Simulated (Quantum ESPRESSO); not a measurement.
**Band extrema and thermoelectric coefficients of Ca2SeO (invented, started as CuAu-ordered zincblende)**

Aim: where do the bands of Ca2SeO (invented, started as CuAu-ordered zincblende) have their extrema, how heavy are electrons and holes, and what Seebeck coefficient follows?

Main program and level: Quantum ESPRESSO 7.5; DFT PBEsol, scalar-relativistic, plane waves, GBRV ultrasoft pseudopotentials.

### 1. Set-up

It takes space group P-4m2 (No. 115, tetragonal). Conventional cell: a = 4.311 Å, b = 4.311 Å, c = 6.097 Å, α = 90.00°, β = 90.00°, γ = 90.00°. Nearest to O lie 4 Ca at 2.64 Å. Nearest to Se lie 4 Ca at 2.64 Å. Nearest to Ca lie 2 O at 2.64 Å and 2 Se at 2.64 Å. Farther neighbours and most contacts between anions are not listed.

Coordinates:

```cif
data_structure
_symmetry_space_group_name_H-M 'P-4m2'
_symmetry_Int_Tables_number 115
_cell_length_a 4.3111
_cell_length_b 4.3111
_cell_length_c 6.0968
_cell_angle_alpha 90.000
_cell_angle_beta 90.000
_cell_angle_gamma 90.000
_cell_volume 113.31
loop_
_atom_site_label
_atom_site_type_symbol
_atom_site_symmetry_multiplicity
_atom_site_Wyckoff_symbol
_atom_site_fract_x
_atom_site_fract_y
_atom_site_fract_z
_atom_site_occupancy
O1 O 1 a 0.00000 0.00000 0.00000 1
Se1 Se 1 c 0.50000 0.50000 0.50000 1
Ca1 Ca 2 g 0.00000 0.50000 0.25000 1
```

### 2. A first look on a coarse mesh

A coarse mesh with broad smearing shows cheaply whether there is a gap and how far the cell is from rest. The later settings follow from it.

File probe.in:

```
 &control
    calculation='scf',
    prefix='x',
    outdir='./tmp',
    pseudo_dir='./pseudo',
    tprnfor=.true.,
    tstress=.true.,
    verbosity='high',
 /
 &system
    ibrav=0,
    nat=4,
    ntyp=3,
    ecutwfc=45.0,
    ecutrho=270.0,
    occupations='smearing',
    smearing='gaussian',
    degauss=0.01,
 /
 &electrons
    conv_thr=1.0d-07,
    mixing_beta=0.7,
    electron_maxstep=100,
 /
ATOMIC_SPECIES
 O      15.9990  O.upf
 Se     78.9710  Se.upf
 Ca     40.0780  Ca.upf
CELL_PARAMETERS angstrom
     4.311100000    0.000000000    0.000000000
     0.000000000    4.311100000    0.000000000
     0.000000000    0.000000000    6.096820000
ATOMIC_POSITIONS crystal
 O      0.000000000   0.000000000   0.000000000
 Se     0.500000000   0.500000000   0.500000000
 Ca     0.000000000   0.500000000   0.250000000
 Ca     0.500000000   0.000000000   0.750000000
K_POINTS automatic
 4 4 4 0 0 0
```

Started as:

```
$ OMP_NUM_THREADS=1 mpirun -n 4 pw.x -nk 4 -in probe.in > probe.out
```

The log of the run:

```text
Program PWSCF v.7.5

     This program is part of the open-source Quantum ESPRESSO suite
     for quantum simulation of materials; please cite
         "P. Giannozzi et al., J. Phys.:Condens. Matter 21 395502 (2009);
         "P. Giannozzi et al., J. Phys.:Condens. Matter 29 465901 (2017);
         "P. Giannozzi et al., J. Chem. Phys. 152 154105 (2020);
     in publications or presentations arising from this work. More details at

     Message from routine setup:
     using ibrav=0 with symmetry is DISCOURAGED, use correct ibrav instead

     G-vector sticks info
     --------------------
     sticks:   dense  smooth     PW     G-vecs:    dense   smooth      PW
     Sum        1433     949    293                57261    31237    5135

     Using Slab Decomposition

     bravais-lattice index     =            0
     lattice parameter (alat)  =       8.1468  a.u.
     unit-cell volume          =     764.6737 (a.u.)^3
     number of atoms/cell      =            4
     number of atomic types    =            3
     number of electrons       =        32.00
     number of Kohn-Sham states=           20
     kinetic-energy cutoff     =      45.0000  Ry
     charge density cutoff     =     270.0000  Ry
     scf convergence threshold =      1.0E-07
     mixing beta               =       0.7000
     number of iterations used =            8  plain     mixing
     Exchange-correlation= SLA  PW   PSX  PSC
                           (   1   4  10   8   0   0   0)

     celldm(1)=   8.146798  celldm(2)=   0.000000  celldm(3)=   0.000000
     celldm(4)=   0.000000  celldm(5)=   0.000000  celldm(6)=   0.000000

     crystal axes: (cart. coord. in units of alat)
               a(1) = (   1.000000   0.000000   0.000000 )
               a(2) = (   0.000000   1.000000   0.000000 )
               a(3) = (   0.000000   0.000000   1.414214 )

     reciprocal axes: (cart. coord. in units 2 pi/alat)
               b(1) = (  1.000000  0.000000  0.000000 )
               b(2) = (  0.000000  1.000000  0.000000 )
               b(3) = (  0.000000  0.000000  0.707106 )

     PseudoPot. # 1 for O  read from file:
     ./pseudo/O.upf
     Pseudo is Ultrasoft + core correction, Zval =  6.0
     Using radial grid of  737 points,  5 beta functions with:
                l(1) =   0
                l(2) =   0
                l(3) =   1
                l(4) =   1
                l(5) =   2
     Q(r) pseudized with  8 coefficients,  rinner =    0.900   0.900   0.900
                                                       0.900   0.900

     PseudoPot. # 2 for Se read from file:
     ./pseudo/Se.upf
     Pseudo is Ultrasoft + core correction, Zval =  6.0
     Using radial grid of  877 points,  6 beta functions with:
                l(1) =   0
                l(2) =   0
                l(3) =   1
                l(4) =   1
                l(5) =   2
                l(6) =   2
     Q(r) pseudized with  8 coefficients,  rinner =    1.300   1.300   1.300
                                                       1.300   1.300

     PseudoPot. # 3 for Ca read from file:
     ./pseudo/Ca.upf
     Pseudo is Ultrasoft + core correction, Zval = 10.0
     Using radial grid of  845 points,  6 beta functions with:
                l(1) =   0
                l(2) =   0
                l(3) =   1
                l(4) =   1
                l(5) =   2
                l(6) =   2
     Q(r) pseudized with  8 coefficients,  rinner =    1.500   1.500   1.500
                                                       1.500   1.500

     atomic species   valence    mass     pseudopotential
     O                 6.00    15.99900     O ( 1.00)
     Se                6.00    78.97100     Se( 1.00)
     Ca               10.00    40.07800     Ca( 1.00)

      8 Sym. Ops. (no inversion) found

                                    s                        frac. trans.

      isym =  1     identity

 cryst.   s( 1) = (     1          0          0      )
                  (     0          1          0      )
                  (     0          0          1      )

 cart.    s( 1) = (  1.0000000  0.0000000  0.0000000 )
                  (  0.0000000  1.0000000  0.0000000 )
                  (  0.0000000  0.0000000  1.0000000 )

      isym =  2     180 deg rotation - cart. axis [0,0,1]

 cryst.   s( 2) = (    -1          0          0      )
                  (     0         -1          0      )
                  (     0          0          1      )

 cart.    s( 2) = ( -1.0000000  0.0000000  0.0000000 )
                  (  0.0000000 -1.0000000  0.0000000 )
                  (  0.0000000  0.0000000  1.0000000 )

      isym =  3     180 deg rotation - cart. axis [1,1,0]

 cryst.   s( 3) = (     0          1          0      )
                  (     1          0          0      )
                  (     0          0         -1      )

 cart.    s( 3) = (  0.0000000  1.0000000  0.0000000 )
                  (  1.0000000  0.0000000  0.0000000 )
                  (  0.0000000  0.0000000 -1.0000000 )

      isym =  4     180 deg rotation - cart. axis [1,-1,0]

 cryst.   s( 4) = (     0         -1          0      )
                  (    -1          0          0      )
                  (     0          0         -1      )

 cart.    s( 4) = (  0.0000000 -1.0000000  0.0000000 )
                  ( -1.0000000  0.0000000  0.0000000 )
                  (  0.0000000  0.0000000 -1.0000000 )

      isym =  5     inv. 180 deg rotation - cart. axis [0,1,0]

 cryst.   s( 5) = (     1          0          0      )
[...]
cart.    s( 5) = (  1.0000000  0.0000000  0.0000000 )
[...]
isym =  6     inv. 180 deg rotation - cart. axis [1,0,0]

 cryst.   s( 6) = (    -1          0          0      )
[...]
cart.    s( 6) = ( -1.0000000  0.0000000  0.0000000 )
[...]
isym =  7     inv.  90 deg rotation - cart. axis [0,0,-1]

 cryst.   s( 7) = (     0          1          0      )
                  (    -1          0          0      )
                  (     0          0         -1      )

 cart.    s( 7) = (  0.0000000 -1.0000000  0.0000000 )
                  (  1.0000000  0.0000000  0.0000000 )
                  (  0.0000000  0.0000000 -1.0000000 )

      isym =  8     inv.  90 deg rotation - cart. axis [0,0,1]

 cryst.   s( 8) = (     0         -1          0      )
                  (     1          0          0      )
                  (     0          0         -1      )

 cart.    s( 8) = (  0.0000000  1.0000000  0.0000000 )
                  ( -1.0000000  0.0000000  0.0000000 )
[...]
occupation numbers
[...]
0.0000   0.0000   0.0000   0.0000

          k = 0.0000-0.5000 0.1768 (  3898 PWs)   bands (ev):

[...]
7.3163   7.6504   8.0360   8.2162

     occupation numbers
[...]
0.0000   0.0000   0.0000   0.0000

          k = 0.0000-0.5000-0.3536 (  3892 PWs)   bands (ev):

[...]
occupation numbers
[...]
k = 0.2500 0.2500 0.0000 (  3928 PWs)   bands (ev):

[...]
occupation numbers
[...]
k = 0.2500 0.2500 0.1768 (  3874 PWs)   bands (ev):

[...]
occupation numbers
[...]
k = 0.2500 0.2500-0.3536 (  3894 PWs)   bands (ev):

[...]
occupation numbers
[...]
k = 0.2500-0.5000 0.0000 (  3888 PWs)   bands (ev):

[...]
occupation numbers
[...]
k = 0.2500-0.5000 0.1768 (  3898 PWs)   bands (ev):

[...]
occupation numbers
[...]
k = 0.2500-0.5000-0.3536 (  3908 PWs)   bands (ev):

[...]
6.7386   7.1843   7.7921   8.1424

     occupation numbers
[...]
0.0000   0.0000   0.0000   0.0000

          k =-0.5000-0.5000 0.0000 (  3928 PWs)   bands (ev):

[...]
5.9409   6.5682   7.8905   7.8905

     occupation numbers
[...]
0.0000   0.0000   0.0000   0.0000

          k =-0.5000-0.5000 0.1768 (  3900 PWs)   bands (ev):

   -35.9468 -35.9468 -17.2619 -17.1712 -17.0693 -17.0693 -17.0346 -16.9832
   -10.8003  -7.8740   1.1990   1.1990   2.1883   2.9193   2.9193   3.1701
     5.9879   6.6902   7.7971   7.7971

     occupation numbers
     1.0000   1.0000   1.0000   1.0000   1.0000   1.0000   1.0000   1.0000
     1.0000   1.0000   1.0000   1.0000   1.0000   1.0000   1.0000   1.0000
     0.0000   0.0000   0.0000   0.0000

          k =-0.5000-0.5000-0.3536 (  3928 PWs)   bands (ev):

   -35.9468 -35.9468 -17.2549 -17.1783 -17.0695 -17.0695 -17.0250 -16.9928
   -10.8003  -7.8745   1.2924   1.2924   2.1593   2.7941   2.7941   3.1499
     6.0344   6.8124   7.7116   7.7116

     occupation numbers
     1.0000   1.0000   1.0000   1.0000   1.0000   1.0000   1.0000   1.0000
     1.0000   1.0000   1.0000   1.0000   1.0000   1.0000   1.0000   1.0000
     0.0000   0.0000   0.0000   0.0000

     the Fermi energy is     3.9478 ev

!    total energy              =    -225.60703057 Ry
     estimated scf accuracy    <       0.00000007 Ry
     smearing contrib. (-TS)   =      -0.00000000 Ry
     internal energy E=F+TS    =    -225.60703057 Ry

     The total energy is F=E-TS. E is the sum of the following terms:
     one-electron contribution =     -97.22104689 Ry
     hartree contribution      =      56.72837160 Ry
     xc contribution           =     -60.16793172 Ry
     ewald contribution        =    -124.94642357 Ry

     convergence has been achieved in  11 iterations

     Forces acting on atoms (cartesian axes, Ry/au):

     atom    1 type  1   force =     0.00000000    0.00000000    0.00000000
     atom    2 type  2   force =     0.00000000    0.00000000    0.00000000
     atom    3 type  3   force =     0.00000000    0.00000000   -0.11405438
     atom    4 type  3   force =     0.00000000    0.00000000    0.11405438
     The non-local contrib.  to forces
     atom    1 type  1   force =     0.00000000    0.00000000    0.00000000
     atom    2 type  2   force =     0.00000000    0.00000000    0.00000000
     atom    3 type  3   force =     0.00000000    0.00000000   -0.02337048
     atom    4 type  3   force =     0.00000000    0.00000000    0.02337048
     The ionic contribution  to forces
     atom    1 type  1   force =    -0.00000000   -0.00000000   -0.00000000
     atom    2 type  2   force =     0.00000000    0.00000000   -0.00000000
     atom    3 type  3   force =    -0.00000000    0.00000000   -0.00000000
     atom    4 type  3   force =    -0.00000000   -0.00000000    0.00000000
     The local contribution  to forces
     atom    1 type  1   force =     0.00000000   -0.00000000    0.00000000
     atom    2 type  2   force =    -0.00000000   -0.00000000    0.00000000
     atom    3 type  3   force =     0.00000000    0.00000000   -0.09236957
     atom    4 type  3   force =     0.00000000    0.00000000    0.09236957
     The core correction contribution to forces
[...]
The Hubbard contrib.    to forces
     atom    1 type  1   force =     0.00000000    0.00000000    0.00000000
     atom    2 type  2   force =     0.00000000    0.00000000    0.00000000
     atom    3 type  3   force =     0.00000000    0.00000000    0.00000000
     atom    4 type  3   force =     0.00000000    0.00000000    0.00000000
     The SCF correction term to forces
     atom    1 type  1   force =     0.00000000   -0.00000000   -0.00000000
     atom    2 type  2   force =     0.00000000   -0.00000000   -0.00000000
     atom    3 type  3   force =    -0.00000000   -0.00000000    0.00058437
     atom    4 type  3   force =    -0.00000000   -0.00000000   -0.00058437

     Total force =     0.161297     Total SCF correction =     0.000826

     Computing stress (Cartesian axis) and pressure

          total   stress  (Ry/bohr**3)                   (kbar)     P=      -22.46
  -0.00015084   0.00000000   0.00000000          -22.19        0.00        0.00
   0.00000000  -0.00015084   0.00000000            0.00      -22.19        0.00
   0.00000000   0.00000000  -0.00015641            0.00        0.00      -23.01

     kinetic stress (kbar)   7974.58     -0.00      0.00
                               -0.00   7974.58      0.00
                                0.00      0.00   7974.13

     local   stress (kbar)  -4440.93     -0.00      0.00
                               -0.00  -4440.93     -0.00
                                0.00     -0.00  -4440.65

     nonloc. stress (kbar)   3045.25     -0.00      0.00
                               -0.00   3045.25      0.00
                                0.00      0.00   3045.42

     hartree stress (kbar)   3637.97      0.00      0.00
                                0.00   3637.97     -0.00
                                0.00     -0.00   3637.26

     exc-cor stress (kbar)   3299.55     -0.00      0.00
                               -0.00   3299.55      0.00
                                0.00      0.00   3299.43

     corecor stress (kbar)  -5526.35      0.00      0.00
                                0.00  -5526.35      0.00
                                0.00      0.00  -5526.36

     ewald   stress (kbar)  -8012.24      0.00      0.00
                                0.00  -8012.24      0.00
                                0.00      0.00  -8012.24

     hubbard stress (kbar)      0.00      0.00      0.00
                                0.00      0.00      0.00
                                0.00      0.00      0.00

     DFT-D   stress (kbar)      0.00      0.00      0.00
[...]
XDM     stress (kbar)      0.00      0.00      0.00
[...]
dft-nl  stress (kbar)      0.00      0.00      0.00
                                0.00      0.00      0.00
                                0.00      0.00      0.00

     TS-vdW  stress (kbar)      0.00      0.00      0.00
                                0.00      0.00      0.00
                                0.00      0.00      0.00

     MDB     stress (kbar)      0.00      0.00      0.00
                                0.00      0.00      0.00
                                0.00      0.00      0.00

     3D-RISM stress (kbar)      0.00      0.00      0.00
                                0.00      0.00      0.00
                                0.00      0.00      0.00

     Writing all to output data dir ./tmp/x.save/ :
     XML data file, charge density, pseudopotentials, collected wavefunctions

   JOB DONE.
```

The job ended after 16 s (4 MPI ranks of Intel Xeon Platinum 8375C at 2.90GHz (Ice Lake), shared host; peak memory 0.15 GiB).

A gap read on the k-mesh alone can miss the band edges.

Numbers from this step:

| Property | Result |
| --- | --- |
| free energy | -3069.5400 eV |
| energy per atom | -767.3850 eV |
| volume per atom | 28.33 Å³ |
| pressure | -2.246 GPa |
| gap on the ground-state mesh | 2.179 eV |

Force by atom:

```
atom  x (eV/Å)  y (eV/Å)  z (eV/Å)  size
  O1      0.00      0.00      0.00  0.00
 Se2      0.00      0.00      0.00  0.00
 Ca3      0.00      0.00     -2.93  2.93
 Ca4      0.00      0.00      2.93  2.93
```

The cell starts stretched (-2.2 GPa), and the mesh shows a gap of 2.18 eV.

[end of part 1 of 6]

[Launcher and loader lines and one remark on files are left out of these logs.]

[Logs are printed without paths, hosts, clocks, repeated set-up lines and the standing remarks that a program may print on its own settings, such as how far it seeks lower states.]

[Hosts, paths, dates, database ids (printed as entryN), source tags and the programs' standing remarks are cut or masked in the printed files.]
